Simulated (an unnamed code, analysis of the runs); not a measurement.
# Scatterers in a linear Te chain, part 4 of 5

Wanted: T(E), conductance and thermopower of the chain with each of a few defects.

unnamed code; DFT PBE, plane waves, PAW; relaxation of a chain's period (the session's first sound run).

So far, transmission at the energy nearest the Fermi level, one spin: step 5 (transmission, 12 atoms, defect one Te replaced by Sr) 0.479. Also conductance of the lead as this run defines it (G₀): step 3 (the perfect wire) 3.00.

## 7. Relaxing the junction, 14 atoms, defect HH set into the chain

This step: DFT PBE, plane waves, PAW; relaxation of a junction in a chain, ends held (unnamed code).

System of this step: linear Te chain, HH set into the chain. The cell holds 14 atoms: 12 Te and 2 H. Cell: a = 7.500 Å, b = 7.500 Å, c = 34.524 Å, α = 90.0°, β = 90.0°, γ = 90.0°. Regions: held atoms, 7 atoms (7 Te); free atoms, 7 atoms (5 Te and 2 H). Vacuum lies along a and b. The structure's axis is c.

7 atoms at the defect are free to relax, while 7 stay where the perfect chain has them, so that the ends still repeat as a lead.

input.yaml

```yaml
crystal:
  lattice:
    - [7.5, 0.0, 0.0]
    - [0.0, 7.5, 0.0]
    - [0.0, 0.0, 34.5244853885]
  atoms:
    - { symbol: Te, position: [0.5, 0.5, 0.0] }
    - { symbol: Te, position: [0.5, 0.5, 0.079726714] }
    - { symbol: Te, position: [0.5, 0.5, 0.159453429] }
    - { symbol: Te, position: [0.5, 0.5, 0.239180143] }
    - { symbol: Te, position: [0.5, 0.5, 0.318906857] }
    - { symbol: Te, position: [0.5, 0.5, 0.398633571] }
    - { symbol: Te, position: [0.5, 0.5, 0.478360286] }
    - { symbol: Te, position: [0.5, 0.5, 0.601366429] }
    - { symbol: Te, position: [0.5, 0.5, 0.681093143] }
    - { symbol: Te, position: [0.5, 0.5, 0.760819857] }
    - { symbol: Te, position: [0.5, 0.5, 0.840546571] }
    - { symbol: Te, position: [0.5, 0.5, 0.920273286] }
    - { symbol: H, position: [0.5, 0.5, 0.524863513] }
    - { symbol: H, position: [0.5, 0.5, 0.549483721] }
kpoints:
  mp_grid: { grid: [1, 1, 2] }
scf:
  occupations: { method: fermi_dirac, width: 0.05 }
hamiltonian:
  xc: pbe
relax:
  constraints: [{ sites: [0, 1, 2, 3, 9, 10, 11] }]
  f_tol: 0.03
  max_steps: 40
```

On the command line:

```sh
dft run input.yaml --threads 4 --pin off --max-ram 8192MiB --backend cpu --events-out ev --progress --plain --runs-dir out
```

Numbers of over 12 decimals in the logs are rounded to 6 here.

Log:

```text
[...]
Crystal: 14 atoms, lattice volume = 1942.002 Å³
Basis set: ecut = 420 eV, 37963 PW (Γ), exchange–correlation on 108×108×480 points (8 copies of the dense FFT grid, shifted against one another)
Bands: 117, of which v1, the nominal top of the filled ones, is band 97 counted from 1 (96 counted from 0)
Symmetry: 8 space group operations
[...]
k-points: 2
[...]
SCF iter   1: F=—  HF=-83781.313422 eV  |F-HF|=—  |Δ(HF+E_count)|=         —  Δρ=3.73e-3  dr2=5.50e0  ethr=1.77e-3  ⟨swp⟩=6.5  Hψ=894  notcnv=0
[...]
SCF iter   8: F=-83781.198869 eV  HF=-83781.198873 eV  |F-HF|=4.21e-6  |Δ(HF+E_count)|=   1.02e-6  Δρ=8.33e-6  dr2=4.74e-6  ethr=1.16e-8  ⟨swp⟩=5.0  Hψ=712  notcnv=0
SCF 1 converged in 8 iterations: F = -83781.198869 eV  dr2 = 4.74e-6
[...]
relax step   1: F+E_penalty+E_count = -83781.19886874 eV  Δ(F+E_penalty+E_count) = +0.000e0 eV  max|allowed force component| = 3.861e0 eV/Å  Δτ_max = 0.0000 Å  (8 SCF iters, dr2 threshold 2.25e-5 eV, accepted)
[...]
SCF iter   6: F=-83781.798602 eV  HF=-83781.798623 eV  |F-HF|=2.13e-5  |Δ(HF+E_count)|=   2.13e-5  Δρ=1.52e-5  dr2=2.57e-5  ethr=5.15e-8  ⟨swp⟩=4.0  Hψ=802  notcnv=0
SCF 2 converged in 6 iterations: F = -83781.798602 eV  dr2 = 2.57e-5
relax step   2: F+E_penalty+E_count = -83781.79860174 eV  Δ(F+E_penalty+E_count) = -5.997e-1 eV  max|allowed force component| = 1.205e0 eV/Å  Δτ_max = 0.1942 Å  (6 SCF iters, dr2 threshold 1.00e-4 eV, accepted)
SCF iter   1: F=—  HF=-83781.894698 eV  |F-HF|=—  |Δ(HF+E_count)|=         —  Δρ=1.19e-3  dr2=1.15e-1  ethr=1.21e-3  ⟨swp⟩=4.0  Hψ=452  notcnv=0  defer=6
[...]
SCF iter   6: F=-83781.888120 eV  HF=-83781.888127 eV  |F-HF|=6.79e-6  |Δ(HF+E_count)|=   1.12e-5  Δρ=1.16e-5  dr2=8.66e-6  ethr=4.68e-8  ⟨swp⟩=3.0  Hψ=775  notcnv=0
SCF 3 converged in 6 iterations: F = -83781.888120 eV  dr2 = 8.66e-6
[...]
relax step   3: F+E_penalty+E_count = -83781.88811988 eV  Δ(F+E_penalty+E_count) = -8.952e-2 eV  max|allowed force component| = 1.038e0 eV/Å  Δτ_max = 0.0847 Å  (6 SCF iters, dr2 threshold 9.08e-5 eV, accepted)
[...]
relax step   4: F+E_penalty+E_count = -83781.97226620 eV  Δ(F+E_penalty+E_count) = -8.415e-2 eV  max|allowed force component| = 4.838e-1 eV/Å  Δτ_max = 0.1073 Å  (6 SCF iters, dr2 threshold 1.00e-4 eV, accepted)
[...]
relax step   5: F+E_penalty+E_count = -83781.97906535 eV  Δ(F+E_penalty+E_count) = -6.799e-3 eV  max|allowed force component| = 2.148e-1 eV/Å  Δτ_max = 0.0257 Å  (5 SCF iters, dr2 threshold 5.09e-5 eV, accepted)
[...]
relax step   6: F+E_penalty+E_count = -83781.98164340 eV  Δ(F+E_penalty+E_count) = -2.578e-3 eV  max|allowed force component| = 6.811e-2 eV/Å  Δτ_max = 0.0246 Å  (6 SCF iters, dr2 threshold 9.09e-6 eV, accepted)
SCF iter   1: F=—  HF=-83781.982690 eV  |F-HF|=—  |Δ(HF+E_count)|=         —  Δρ=1.60e-4  dr2=3.67e-3  ethr=3.75e-5  ⟨swp⟩=2.0  Hψ=365  notcnv=0  defer=11
[...]
SCF iter   7: F=-83781.982175 eV  HF=-83781.982175 eV  |F-HF|=8.61e-9  |Δ(HF+E_count)|=   3.59e-8  Δρ=8.00e-7  dr2=1.68e-8  ethr=5.15e-11  ⟨swp⟩=5.0  Hψ=749  notcnv=0
SCF 7 converged in 7 iterations: F = -83781.982175 eV  dr2 = 1.68e-8
relax step   7: F+E_penalty+E_count = -83781.98217486 eV  Δ(F+E_penalty+E_count) = -5.315e-4 eV  max|allowed force component| = 1.075e-2 eV/Å  Δτ_max = 0.0096 Å  (7 SCF iters, accepted)
SCF converged after 7 iterations
Free energy (F): -83781.982175 eV
[...]
Internal energy: -83781.872749 eV  (E = F + TS)
E sigma→0 (E₀):  -83781.927462 eV
Entropy (-TS):   -0.109426 eV (-7.816 meV/atom)
Fermi energy:    -2.187420 eV
[...]
--- Forces (eV/Å), atoms counted from 1 ---
  atom   1  Te    -0.00000000     0.00000000    -0.35998704
  atom   2  Te    -0.00000000     0.00000000     0.34612580
  atom   3  Te    -0.00000000     0.00000000    -0.86973390
  atom   4  Te    -0.00000000     0.00000000    -0.30595953
  atom   5  Te    -0.00000000     0.00000000     0.00475039
  atom   6  Te     0.00000000     0.00000000     0.00710838
  atom   7  Te    -0.00000000     0.00000000    -0.00700689
  atom   8  Te    -0.00000000     0.00000000    -0.00093708
  atom   9  Te    -0.00000000     0.00000000    -0.01074956
  atom  10  Te    -0.00000000     0.00000000     1.18946083
  atom  11  Te    -0.00000000     0.00000000    -0.70500529
  atom  12  Te    -0.00000000     0.00000000     0.70561228
  atom  13  H     -0.00000000     0.00000000     0.00380210
  atom  14  H      0.00000000     0.00000000     0.00247198
  max |Σ_I F_I| component: 4.75e-5 eV/Å
--- Relaxed structure (7 steps of the walk, 7 accepted, 0 SCFs on fresh bases) ---
  F+E_penalty+E_count = -83781.98217486 eV   max|allowed force component| = 1.075e-2 eV/Å
  atoms:
    - { symbol: Te, position: [0.5, 0.5, 0.0] }
    - { symbol: Te, position: [0.5, 0.5, 0.079726714] }
    - { symbol: Te, position: [0.5, 0.5, 0.159453429] }
    - { symbol: Te, position: [0.5, 0.5, 0.239180] }
    - { symbol: Te, position: [0.5, 0.5, 0.314865] }
    - { symbol: Te, position: [0.5, 0.5, 0.392662] }
    - { symbol: Te, position: [0.5, 0.5, 0.467548] }
    - { symbol: Te, position: [0.5, 0.5, 0.608552] }
    - { symbol: Te, position: [0.5, 0.5, 0.683532] }
    - { symbol: Te, position: [0.5, 0.5, 0.760819857] }
    - { symbol: Te, position: [0.5, 0.5, 0.840546571] }
    - { symbol: Te, position: [0.5, 0.5, 0.920273286] }
    - { symbol: H, position: [0.5, 0.5, 0.526808] }
    - { symbol: H, position: [0.5, 0.5, 0.549313] }
```

The job ended after 24 s (4 threads of Intel Xeon Platinum 8488C (Sapphire Rapids), shared host; peak memory 2.6 GiB; 91 s of CPU time).

Step by step:

| step | energy less that of the first step (eV) | largest force component (eV/Å) |
| --- | --- | --- |
| 1 | 0.0000 | 3.8613 |
| 2 | -0.5997 | 1.2052 |
| 3 | -0.6893 | 1.0378 |
| 4 | -0.7734 | 0.4838 |
| 5 | -0.7802 | 0.2148 |
| 6 | -0.7828 | 0.0681 |
| 7 | -0.7833 | 0.0107 |

The run keeps the 8 symmetry operations that it works with, so distortions that break them were not tested.

The atoms that moved most (Å):

| atom | dx | dy | dz | length |
| --- | --- | --- | --- | --- |
| Te7 | 0.000 | 0.000 | -0.373 | 0.373 |
| Te8 | 0.000 | 0.000 | 0.248 | 0.248 |
| Te6 | 0.000 | 0.000 | -0.206 | 0.206 |
| Te5 | 0.000 | 0.000 | -0.140 | 0.140 |
| Te9 | 0.000 | 0.000 | 0.084 | 0.084 |
| H13 | 0.000 | 0.000 | 0.067 | 0.067 |
| H14 | 0.000 | 0.000 | -0.006 | 0.006 |

Final coordinates:

```cif
data_structure
_symmetry_space_group_name_H-M 'P 1'
_symmetry_Int_Tables_number 1
_cell_length_a 7.5000
_cell_length_b 7.5000
_cell_length_c 34.5245
_cell_angle_alpha 90.000
_cell_angle_beta 90.000
_cell_angle_gamma 90.000
_cell_volume 1942.00
loop_
_atom_site_label
_atom_site_type_symbol
_atom_site_fract_x
_atom_site_fract_y
_atom_site_fract_z
_atom_site_occupancy
Te1 Te 0.50000 0.50000 0.00000 1
Te2 Te 0.50000 0.50000 0.07973 1
Te3 Te 0.50000 0.50000 0.15945 1
Te4 Te 0.50000 0.50000 0.23918 1
Te5 Te 0.50000 0.50000 0.31487 1
Te6 Te 0.50000 0.50000 0.39266 1
Te7 Te 0.50000 0.50000 0.46755 1
Te8 Te 0.50000 0.50000 0.60855 1
Te9 Te 0.50000 0.50000 0.68353 1
Te10 Te 0.50000 0.50000 0.76082 1
Te11 Te 0.50000 0.50000 0.84055 1
Te12 Te 0.50000 0.50000 0.92027 1
H13 H 0.50000 0.50000 0.52681 1
H14 H 0.50000 0.50000 0.54931 1
```

This step gave:

```
energy at zero smearing : -83781.9275 eV
```

The largest force component on a free atom ends at 0.011 eV/Å, under the limit of 0.03. The first H ends nearest to H at 0.78 Å.

## 8. Transmission, 14 atoms, defect HH set into the chain

This step: DFT PBE, plane waves, PAW; transmission of a junction in a chain (unnamed code).

The transmission is computed for this geometry in the same way.

input.yaml

```yaml
crystal:
  lattice:
    - [7.5, 0.0, 0.0]
    - [0.0, 7.5, 0.0]
    - [0.0, 0.0, 34.5244853885]
  atoms:
    - { symbol: Te, position: [0.5, 0.5, 0.0] }
    - { symbol: Te, position: [0.5, 0.5, 0.079726714] }
    - { symbol: Te, position: [0.5, 0.5, 0.159453429] }
    - { symbol: Te, position: [0.5, 0.5, 0.239180143] }
    - { symbol: Te, position: [0.5, 0.5, 0.3148652186] }
    - { symbol: Te, position: [0.5, 0.5, 0.3926623813] }
    - { symbol: Te, position: [0.5, 0.5, 0.4675475311] }
    - { symbol: Te, position: [0.5, 0.5, 0.6085519561] }
    - { symbol: Te, position: [0.5, 0.5, 0.6835320801] }
    - { symbol: Te, position: [0.5, 0.5, 0.760819857] }
    - { symbol: Te, position: [0.5, 0.5, 0.840546571] }
    - { symbol: Te, position: [0.5, 0.5, 0.920273286] }
    - { symbol: H, position: [0.5, 0.5, 0.5268079162] }
    - { symbol: H, position: [0.5, 0.5, 0.5493132695] }
kpoints:
  mp_grid: { grid: [1, 1, 4] }
scf:
  occupations: { method: fermi_dirac, width: 0.05 }
hamiltonian:
  xc: pbe
output:
  transmission:
    e_range: [-2, 2]
    de: 0.035
    kmesh: [1, 1]
    reduced_basis: true
    leads: [[11, 0]]
  dos: { projected: true, e_range: [-4, 3] }
  write_potential: true
  write_density: true
  volumetric_format: npy
```

Log:

```text
[...]
Crystal: 14 atoms, lattice volume = 1942.002 Å³
Basis set: ecut = 420 eV, 37963 PW (Γ)
Bands: 117, of which v1, the nominal top of the filled ones, is band 97 counted from 1 (96 counted from 0)
Symmetry: 8 space group operations
[...]
k-points: 3 of 4 (time reversal used)
[...]
SCF iter   1: F=—  HF=-83782.148099 eV  |F-HF|=—  |Δ(HF+E_count)|=         —  Δρ=3.58e-3  dr2=4.31e0  ethr=1.77e-3  ⟨swp⟩=6.0  Hψ=1340  notcnv=0  defer=4
[...]
SCF iter   9: F=-83782.005028 eV  HF=-83782.005028 eV  |F-HF|=3.57e-8  |Δ(HF+E_count)|=   6.41e-8  Δρ=1.19e-6  dr2=5.55e-8  ethr=5.15e-11  ⟨swp⟩=12.3  Hψ=1604  notcnv=0
SCF 1 converged in 9 iterations: F = -83782.005028 eV  dr2 = 5.55e-8
[...]
transmission: 44 of 264 steps passed
transmission: 88 of 264 steps passed
[...]
transmission: 264 of 264 steps passed
[...]
SCF converged after 9 iterations
Free energy (F): -83782.005028 eV
[...]
Internal energy: -83781.920045 eV  (E = F + TS)
E sigma→0 (E₀):  -83781.962536 eV
Entropy (-TS):   -0.084984 eV (-6.070 meV/atom)
Fermi energy:    -2.199747 eV
[...]
--- Band table (eV) ---
  k-point 0: bands = [... 93 lower, -2.8289, -2.8171, -2.4444, -2.4444, -2.0515, -2.0515, -1.7476, -1.7476, ... 16 higher]
  k-point 1: bands = [... 93 lower, -2.8442, -2.5021, -2.4232, -2.4232, -2.0737, -2.0737, -1.7316, -1.7316, ... 16 higher]
  k-point 2: bands = [... 93 lower, -2.8591, -2.4012, -2.4012, -2.1954, -2.0964, -2.0964, -1.7159, -1.7159, ... 16 higher]
--- Transmission ---
  basis      : 497 plane waves across, 44 finite elements along
  points     : 1, standing for a mesh of 1 x 1
[...]
filled         : 40.4 meV over the level at which it is neutral
    channels       : 3.000000e0 a spin
[...]
junction   : crystal 0 to crystal 0, 0.68 to 32.45 Å
    transmission   : 5.684931e-1 a spin
[...]
conductance    : 7.8158e13 S/m² at 300 K (7.8150e13 on every other energy)
[...]
resistance     : 1.0375e-2 Ω µm² beyond half of each lead's own
```

Run time: 31 s. Hardware: 4 threads; peak memory 2.8 GiB.

Numbers from this step:

| Item | Value |
| --- | --- |
| energy at zero smearing | -83781.9625 eV |
| transmission at the energy nearest the Fermi level, one spin | 0.5685 |
| step of the lead's Hamiltonian | 113 meV |
| conductance of the junction | 0.5674 G₀ |

The transmission, one spin by energy, zero at the Fermi level:

energy (eV), transmission, one spin and a bar from the least value:
```
   -2.000      0.615 ###########################
   -1.790      0.612 ##########################
   -1.615      0.603 #########################
   -1.405      0.588 ######################
   -1.195      0.572 ###################
   -0.985      0.557 ################
   -0.810      0.546 ##############
   -0.600      0.537 #############
   -0.390      0.536 ############
   -0.215      0.547 ##############
   -0.005      0.568 ##################
    0.030      0.569 ##################
    0.205      0.548 ###############
    0.415      0.513 ########
    0.590      0.520 #########
    0.660      0.632 ##############################
    0.800      0.468 
    1.010      0.474 #
    1.185      0.482 ##
    1.395      0.494 #####
    1.605      0.509 ########
    1.815      0.527 ###########
```

Open channels of the lead, one spin against energy, zero at the Fermi level:

| energy (eV) | open channels of the lead, one spin |
| --- | --- |
| -2.000 | 3 |
| -1.790 | 3 |
| -1.615 | 3 |
| -1.405 | 3 |
| -1.195 | 3 |
| -0.985 | 3 |
| -0.810 | 3 |
| -0.600 | 3 |
| -0.390 | 3 |
| -0.215 | 3 |
| -0.005 | 3 |
| 0.205 | 3 |
| 0.415 | 3 |
| 0.590 | 3 |
| 0.800 | 1 |
| 1.010 | 1 |
| 1.185 | 1 |
| 1.395 | 1 |
| 1.605 | 1 |
| 1.815 | 1 |

Projected DOS an atom over height of the atomic layer and energy from the Fermi level. Layers: Te Te Te Te Te Te Te H H Te Te Te Te Te (hydrogen named only where alone); broadened by a Gaussian of 0.15 eV, since few k-points sample the long cell.

Ten even steps from '0' (0.00 states/eV) to '9' (4.24 states/eV), each cell a mean:
```
00000000000000
00000000000000
11211100000111
32343220012343
11122320023332
33101330033201
11310240042123
11221140031122
23031030030130
11111020020111
21313020030313
22312020030413
23212120031332
23241330021152
43440430012035
65422310026324
12248720039622
00024310002100
00000000000000
00000000000000
00000000000000
00000000000000
```
Columns: height of the atomic layer (Å) from 0 to 31.8 (not evenly spaced); rows upwards: energy from the Fermi level (eV) from -3.98 to 1.47.

The conductance is 0.567 G₀, with 3 channels a spin open in the lead. The lead's Hamiltonian steps by 113.0 meV, which the program calls too much for a lead.

## 9. Landauer integrals, 14 atoms

This step: Landauer integrals over the computed T(E), interpolated linearly between its energies (analysis of the runs above).

This step gave:

```yaml
conductance_at_300_k_interpolated_from_t_e: 0.5673 G₀
thermopower_at_300_k: -0.3397 μV/K
lorenz_number_over_l0: 0.9928
```

T(E) held rigid; rough near sharp steps of T(E). Table of conductance at 300 K by shift of the leads' level:

shift of the leads' level (eV), conductance at 300 K (G₀) and a bar from the least value:
```
     -1.6      0.602 ##############################
     -1.4      0.588 ###########################
     -1.2      0.572 #######################
     -1.0      0.558 ####################
     -0.8      0.545 #################
     -0.6      0.537 ###############
     -0.4      0.536 ###############
     -0.2      0.549 ##################
      0.0      0.567 ######################
      0.2      0.549 ##################
      0.4      0.516 ##########
      0.6      0.533 ##############
      0.8      0.470 
      1.0      0.474 #
      1.2      0.483 ###
      1.4      0.495 ######
      1.6      0.509 #########
```

T(E) held rigid; rough near sharp steps of T(E). Thermopower at 300 K against shift of the leads' level:

| shift of the leads' level (eV) | thermopower at 300 K (μV/K) |
| --- | --- |
| -1.6 | 0.774 |
| -1.4 | 0.947 |
| -1.2 | 0.972 |
| -1.0 | 0.892 |
| -0.8 | 0.721 |
| -0.6 | 0.380 |
| -0.4 | -0.350 |
| -0.2 | -1.35 |
| 0.0 | -0.340 |
| 0.2 | 2.40 |
| 0.4 | 1.44 |
| 0.6 | -4.33 |
| 0.8 | 0.964 |
| 1.0 | -0.554 |
| 1.2 | -0.777 |
| 1.4 | -0.973 |
| 1.6 | -1.13 |

The two levels move by half the bias each and T(E) is held rigid. Table of current from the zero-bias T(E) by bias:

| bias (V) | current from the zero-bias T(E) (μA) |
| --- | --- |
| 0.000 | 0 |
| 0.100 | 4.39 |
| 0.200 | 8.76 |
| 0.300 | 13.1 |
| 0.400 | 17.4 |
| 0.500 | 21.6 |
| 0.600 | 25.8 |
| 0.700 | 29.9 |
| 0.800 | 34.0 |
| 0.900 | 38.1 |
| 1.000 | 42.1 |
| 1.100 | 46.2 |
| 1.200 | 50.3 |
| 1.300 | 54.5 |
| 1.400 | 58.6 |
| 1.500 | 62.6 |
| 1.600 | 66.5 |
| 1.700 | 70.5 |
| 1.800 | 74.4 |
| 1.900 | 78.4 |
| 2.000 | 82.4 |

The thermopower is -0.340 μV/K. The Lorenz ratio is 0.99, where the Wiedemann-Franz law gives 1. Moving the level by up to 0.1 eV either way gives -1.3 to 1.3 μV/K.

(Part 4 of 5 ends here.)

[Logs are printed without paths, hosts, clocks, repeated set-up lines and the standing remarks that a program may print on its own settings, such as how far it seeks lower states.]

[Hosts, paths, dates, database ids (printed as entryN), source tags and the programs' standing remarks are cut or masked in the printed files.]
